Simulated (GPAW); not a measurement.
# 1 ML Fe on Ir(111), fcc site, 3 substrate layers: which magnetic order is lowest, part 2 of 2

Wanted: the moments of 1 ML Fe on Ir(111), fcc site, 3 substrate layers and the energy of each order that was tried.

GPAW 26.7.0; PBE; plane waves with GPAW's PAW setups, scalar-relativistic.

So far. Step 2 (Order 1, typed as ferro +): After 29 cycles the largest moment stands at 2.73 μB.

**3. Run 2 (antiferro q=(0,1/2,0) +-)**

Another pattern of signs weighs the neighbour shells otherwise.

This order needs a doubled cell of 8 atoms. Its mesh is chosen so that both cells sample the same points.

The input, order2.py:

```python
import json
import numpy as np
from ase import Atoms
from ase.parallel import paropen, parprint
from gpaw import GPAW

atoms = Atoms(['Ir', 'Ir', 'Ir', 'Ir', 'Ir', 'Ir', 'Fe', 'Fe'],
    cell=[[2.709068, 0.0, 0.0],
         [-2.709068, 4.692242, 0.0],
         [0.0, 0.0, 20.518987]],
    scaled_positions=[[0.0, 0.0, 0.341147],
         [0.0, 0.5, 0.341147],
         [0.666667, 0.1666665, 0.448947],
         [0.666667, 0.6666665, 0.448947],
         [0.333333, 0.3333335, 0.556747],
         [0.333333, 0.8333335, 0.556747],
         [0.0, 0.0, 0.658853],
         [0.0, 0.5, 0.658853]],
    pbc=True,
    magmoms=[0.0, 0.0, 0.0, 0.0, 0.0, 0.0, 2.8, -2.8])
atoms.calc = GPAW(mode={'name': 'pw', 'ecut': 500},
    xc='PBE',
    kpts={'size': (14, 7, 1), 'gamma': True},
    occupations={'name': 'fermi-dirac', 'width': 0.05},
    convergence={'density': 1e-05, 'energy': 1e-05},
    maxiter=250,
    symmetry={'tolerance': 1e-4},
    txt='order2.txt')
e = atoms.get_potential_energy(force_consistent=True)
res = {'free_energy': e, 'energy_sigma0': atoms.get_potential_energy(), 'fermi_energy': atoms.calc.get_fermi_level()}
res['moments'] = atoms.get_magnetic_moments().tolist()
res['total'] = atoms.get_magnetic_moment()
parprint('site moments (muB):', np.round(res['moments'], 3))
parprint(f"total moment: {res['total']:.3f} muB")
parprint(f'free energy: {e:.6f} eV')
atoms.calc.write('order2.gpw')
with paropen('results.json', 'w') as f:
    json.dump(res, f)
```

The run is started by

```
$ OMP_NUM_THREADS=1 mpirun -n 4 gpaw python order2.py > order2.log
```

Numbers of over 12 decimals in the logs are rounded to 6 here.

What it wrote:

```text
site moments (muB): [-0.061  0.061  0.071 -0.071 -0.012  0.012  2.669 -2.669]
total moment: -0.000 muB
free energy: -70.493115 eV

--- order2.txt ---
Input parameters:
  mode=PW(ecut=500),
  convergence={'density': 1e-05, 'energy': 1e-05},
  kpts=MonkhorstPack(size=(14, 7, 1), gamma=True),
  maxiter=250,
  occupations=Occupations(name='fermi-dirac', width=0.05),
  symmetry=Symmetry(tolerance=0.0001),
  xc=XC(name='PBE')

Diagonalizing LCAO Hamiltonian
Converting LCAO to pw mode

         Fe
          Fe

           Ir

            Ir
              Ir

         Ir
          Ir

Atoms  # Å, Bohr magnetons
|   | symbol |         x |        y |         z |    initial magnetic moments |
|---|--------|-----------|----------|-----------|-----------------------------|
| 0 |     Ir |  0.000000 | 0.000000 |  6.999991 | ( 0.0000,  0.0000,  0.0000) |
| 1 |     Ir | -1.354534 | 2.346121 |  6.999991 | ( 0.0000,  0.0000,  0.0000) |
| 2 |     Ir |  1.354535 | 0.782040 |  9.211938 | ( 0.0000,  0.0000,  0.0000) |
| 3 |     Ir |  0.000001 | 3.128161 |  9.211938 | ( 0.0000,  0.0000,  0.0000) |
| 4 |     Ir | -0.000001 | 1.564081 | 11.423884 | ( 0.0000,  0.0000,  0.0000) |
| 5 |     Ir | -1.354535 | 3.910202 | 11.423884 | ( 0.0000,  0.0000,  0.0000) |
| 6 |     Fe |  0.000000 | 0.000000 | 13.518996 | ( 0.0000,  0.0000,  2.8000) |
| 7 |     Fe | -1.354534 | 2.346121 | 13.518996 | ( 0.0000,  0.0000, -2.8000) |

Unit cell  # Å
| periodic |         x |        y |         z |   lengths |     angles |
|----------|-----------|----------|-----------|-----------|------------|
|      yes |  2.709068 | 0.000000 |  0.000000 |  2.709068 |  90.000000 |
|      yes | -2.709068 | 4.692242 |  0.000000 |  5.418135 |  90.000000 |
|      yes |  0.000000 | 0.000000 | 20.518987 | 20.518987 | 120.000007 |

Number of symmetries: 1

BZ-sampling:
  Number of BZ points: 98
  Number of IBZ points: 50

  Monkhorst-Pack size: [14, 7, 1]
  Monkhorst-Pack shift: [0.035714, 0.0, 0.0]

Plane wave coefficients: 6684
Cutoff: 500.0 eV

Spin-components: 2 (collinear spins)
Bands:           68
Projectors:      48
Spin-degeneracy: 1
Datatype:        complex128

Parallelization:
  kpt:    4
  domain: 1
  band:   1

Density:
  Valence electrons: 106.0
  Components: 2
  Grid points: [ 14  28 108]
  Charge: 0.0  # |e|

Potential:
  Grid points: [ 14  28 108]

[... setups left out ...]
Reference energy: -2976148.005213  # eV

eigensolver:
  PPCG
  Converge bands: occupied
  niter=2

density mixing:
  MSR1-Mixer
  Pratt-step length: 0.05
  Maximum mixing coefficient: 0.75
  Old densities: 10
  SVD Regularization: 0.005
  Good broyden scale: 1.0
  Trust region scale: 1.0
  Backstep threshold: 4.0
  History deletion threshold: 6.0
  Fourier metric: weight=20.0, sigma=0.015

occupation numbers:
  Fermi-Dirac:
    width: 0.0500  # eV

poisson solver:
  ecut: 4000.0  # eV

xc functional:
  name: PBE with 2 nearest neighbor stencil

convergence criteria:
- Maximum integral of absolute [dens]ity change: 1e-05 electrons / valence electron
- Maximum [total energy] change in last 3 cyles: 1e-05 eV / valence electron
- Maximum integral of absolute [eigenst]ate change: 4e-08 eV^2 / valence electron
maximum number of iterations: 250

SCF iterations
|iter     |      energy | eigst |  dens |  magmom |
|---------|-------------|-------|-------|---------|
|iter:   1|       0s |  -75.186143 | +0.31 |       |  -0.0000|
|iter:   2|      22s | -129.980146 | -0.24 | -0.86 |  -0.0000|
|iter:   3|      43s |  -71.806156 | -0.67 | -0.55 |  -0.0000|
|iter:   4|      64s |  -70.950907 | -1.91 | -1.18 |  -0.0000|
|iter:   5|      85s |  -70.750656 | -2.35 | -1.31 |  +0.0000|
|iter:   6|     106s |  -70.403895 | -2.08 | -1.33 |  +0.0000|
|iter:   7|     127s |  -70.280036 | -1.99 | -1.49 |  -0.0000|
|iter:   8|     148s |  -70.290119 | -2.51 | -1.62 |  +0.0000|
|iter:   9|     169s |  -70.296246 | -2.84 | -1.65 |  +0.0000|
|iter:  10|     190s |  -70.345618 | -3.00 | -1.78 |  +0.0000|
|iter:  11|     211s |  -70.394316 | -3.03 | -1.90 |  -0.0000|
|iter:  12|     232s |  -70.444531 | -2.98 | -2.05 |  +0.0000|
|iter:  13|     253s |  -70.451103 | -3.26 | -2.04 |  -0.0000|
|iter:  14|     274s |  -70.445450 | -3.58 | -2.14 |  +0.0000|
|iter:  15|     295s |  -70.447523 | -4.03 | -2.60 |  -0.0000|
|iter:  16|     316s |  -70.449717 | -3.99 | -2.75 |  +0.0000|
|iter:  17|     337s |  -70.448789 | -4.37 | -2.86 |  -0.0000|
|iter:  18|     358s |  -70.448405 | -4.89 | -2.86 |  +0.0000|
|iter:  19|     378s |  -70.448421c| -5.64 | -3.42 |  -0.0000|
|iter:  20|     399s |  -70.448390c| -6.07 | -3.52 |  +0.0000|
|iter:  21|     420s |  -70.448396c| -6.45 | -4.23 |  -0.0000|
|iter:  22|     441s |  -70.448408c| -6.90 | -4.20 |  +0.0000|
|iter:  23|     462s |  -70.448406c| -7.05 | -4.19 |  -0.0001|
|iter:  24|     483s |  -70.448402c| -7.29 | -4.01 |  +0.0000|
|iter:  25|     502s |  -70.448406c| -7.57c| -4.64 |  -0.0000|
|iter:  26|     515s |  -70.448410c| -7.64c| -4.90 |  -0.0000|
|iter:  27|     525s |  -70.448410c| -8.02c| -5.27c|  -0.0000|

Converged in 27 steps
Energy contributions relative to reference atoms: (reference = -2976148.005213)

Energy contributions:
  Kinetic:          30.650281
  Coulomb:         -28.320334
  Zero:             -1.202649
  External:          0.000000
  Xc:              -71.531005
  Entropy:          -0.089409
  Spinorbit:         0.000000
  ----------------------------
  Free energy:     -70.493115
  Extrapolated:    -70.448410

dipole moment: (-16.409383, -28.474032, 0.096690)  # |e|*Ang

Total magnetic moment: (0.000000, 0.000000, -0.000000)

Local magnetic moments
|        x |        y |         z |
|----------|----------|-----------|
| 0.000000 | 0.000000 | -0.060527 |  # Ir   0
| 0.000000 | 0.000000 |  0.060527 |  # Ir   1
| 0.000000 | 0.000000 |  0.070726 |  # Ir   2
| 0.000000 | 0.000000 | -0.070726 |  # Ir   3
| 0.000000 | 0.000000 | -0.012203 |  # Ir   4
| 0.000000 | 0.000000 |  0.012202 |  # Ir   5
| 0.000000 | 0.000000 |  2.668666 |  # Fe   6
| 0.000000 | 0.000000 | -2.668665 |  # Fe   7

Fermi level: 2.799
Eigenvalues  # (at kpt = [0.000, 0.000, 0.000])
| band index |      eig [eV] | occ [0-1] |      eig [eV] | occ [0-1] |
|------------|---------------|-----------|---------------|-----------|
|          0 |       -47.310 |     1.000 |       -47.310 |     1.000 |
|        ... |               |           |               |           |
|         44 |         1.434 |     1.000 |         1.434 |     1.000 |
|         45 |         1.555 |     1.000 |         1.555 |     1.000 |
|         46 |         1.756 |     1.000 |         1.756 |     1.000 |
|         47 |         1.889 |     1.000 |         1.889 |     1.000 |
|         48 |         1.986 |     1.000 |         1.986 |     1.000 |
|         49 |         2.346 |     1.000 |         2.346 |     1.000 |
|         50 |         2.429 |     0.999 |         2.429 |     0.999 |
|         51 |         2.496 |     0.998 |         2.496 |     0.998 |
|         52 |         2.919 |     0.084 |         2.919 |     0.084 |
|         53 |         3.058 |     0.006 |         3.058 |     0.006 |
|         54 |         3.097 |     0.003 |         3.097 |     0.003 |
|         55 |         3.135 |     0.001 |         3.135 |     0.001 |
|         56 |         3.416 |     0.000 |         3.416 |     0.000 |
|         57 |         3.604 |     0.000 |         3.604 |     0.000 |
|         58 |         3.855 |     0.000 |         3.855 |     0.000 |
|         59 |         3.906 |     0.000 |         3.906 |     0.000 |
|        ... |               |           |               |           |
|         67 |         7.502 |     0.000 |         7.502 |     0.000 |

No gap
No difference between direct/indirect transitions
```

Elapsed: 9.3 min, on 4 MPI ranks of Arm Neoverse V1, shared host; peak memory 1.9 GiB; 37 min of CPU time.

Spin moment in the augmentation sphere by atom:

```csv
atom,spin moment in the augmentation sphere (μB)
Ir1,-0.06
Ir2,0.06
Ir3,0.07
Ir4,-0.07
Ir5,-0.01
Ir6,0.01
Fe7,2.67
Fe8,-2.67
```

Numbers from this step:

| Property | Result |
| --- | --- |
| magnetization | 0 μB |
| final state | antiferromagnetic |

It lies 9.79 meV a seeded atom over the first start, and its largest moment is 2.67 μB against 2.73 μB.

**4. Order 3, typed as no spin polarisation**

This run holds no moments, which gives a state to set the others against.

The input, nospin.py:

```python
import json
import numpy as np
from ase import Atoms
from ase.parallel import paropen, parprint
from gpaw import GPAW

atoms = Atoms(['Ir', 'Ir', 'Ir', 'Fe'],
    cell=[[2.709068, 0.0, 0.0],
         [-1.354534, 2.346121, 0.0],
         [0.0, 0.0, 20.518987]],
    scaled_positions=[[0.0, 0.0, 0.341147],
         [0.666667, 0.333333, 0.448947],
         [0.333333, 0.666667, 0.556747],
         [0.0, 0.0, 0.658853]],
    pbc=True)
atoms.calc = GPAW(mode={'name': 'pw', 'ecut': 500},
    xc='PBE',
    kpts={'size': (14, 14, 1), 'gamma': True},
    occupations={'name': 'fermi-dirac', 'width': 0.05},
    convergence={'density': 1e-05, 'energy': 1e-05},
    maxiter=250,
    symmetry={'tolerance': 1e-4},
    txt='nospin.txt')
e = atoms.get_potential_energy(force_consistent=True)
res = {'free_energy': e, 'energy_sigma0': atoms.get_potential_energy(), 'fermi_energy': atoms.calc.get_fermi_level()}
parprint(f'free energy: {e:.6f} eV')
atoms.calc.write('nospin.gpw')
with paropen('results.json', 'w') as f:
    json.dump(res, f)
```

The run is started by

```
$ OMP_NUM_THREADS=1 mpirun -n 4 gpaw python nospin.py > nospin.log
```

What it wrote:

```text
free energy: -34.733574 eV

--- nospin.txt ---
Input parameters:
  mode=PW(ecut=500),
  convergence={'density': 1e-05, 'energy': 1e-05},
  kpts=MonkhorstPack(size=(14, 14, 1), gamma=True),
  maxiter=250,
  occupations=Occupations(name='fermi-dirac', width=0.05),
  symmetry=Symmetry(tolerance=0.0001),
  xc=XC(name='PBE')

Diagonalizing LCAO Hamiltonian
Converting LCAO to pw mode

       Fe

        Ir

           Ir

[...]
|          0 |       -47.352 |     2.000 |
|        ... |               |           |
|         21 |         1.168 |     2.000 |
|         22 |         1.224 |     2.000 |
|         23 |         1.224 |     2.000 |
|         24 |         1.803 |     2.000 |
[...]
|         32 |         3.457 |     0.000 |
|         33 |         3.458 |     0.000 |
|         34 |         7.540 |     0.000 |
|         35 |         7.926 |     0.000 |

No gap
No difference between direct/indirect transitions

[key lines of the parts left out:]
Free energy:     -34.733574
Converged in 23 steps
dipole moment: (-8.217032, -14.231934, 0.036606)  # |e|*Ang
Fermi level: 2.655
```

It took 29 s on 4 MPI ranks; peak memory 0.82 GiB; 1.9 min of CPU time.

Numbers from this step:

| Property | Result |
| --- | --- |
| final state | non-magnetic (no spin polarisation) |

It lies 523 meV a seeded atom over the first start.

**5. The states side by side**

These are free energies at a smearing of 0.05 eV, so its entropy term is in the differences. They are divided by the number of seeded atoms, so that cells of unlike size compare. Wavevectors q in the names are fractions of the reciprocal vectors of the first run's cell.

Orders:

| start | final state | typed order kept | energy over the lowest (meV a seeded atom) | largest site moment (μB) | net moment (μB a primitive cell) | mesh matched | CPU time (s) |
| --- | --- | --- | --- | --- | --- | --- | --- |
| ferro + | ferromagnetic | yes | 0 | 2.727 | 2.723 | yes | 272.1 |
| antiferro q=(0,1/2,0) +- | antiferromagnetic | yes | 9.793 | 2.669 | 0 | yes | 2230 |
| no spin polarisation | non-magnetic | - | 522.8 | 0 | 0 | yes | 116.2 |

**6. Summary of results**

| Quantity | Value |
| --- | --- |
| lowest state found | ferromagnetic (typed ferro +) |
| largest site moment | 2.73 μB |
| next state | antiferromagnetic, 9.79 meV a seeded atom higher |
| energy gained by spin polarisation | 523 meV a seeded atom |

The lowest state found is ferromagnetic, reached from the start ferro +, with moments up to 2.73 μB. The next state costs 9.8 meV a seeded atom. This is the lowest of 3 finished starts, no proof of the ground state.

[Logs and program files are shortened in this print: banners, set-up blocks, solver, clock and traceback lines can be left out without a mark of their own.]

[Logs are printed without paths, hosts, clocks, repeated set-up lines and the standing remarks that a program may print on its own settings, such as how far it seeks lower states.]

[Hosts, paths, dates, database ids (printed as entryN), source tags and the programs' standing remarks are cut or masked in the printed files.]

[Where a cell is said to come from a database of computed structures, the database is the Materials Project.]
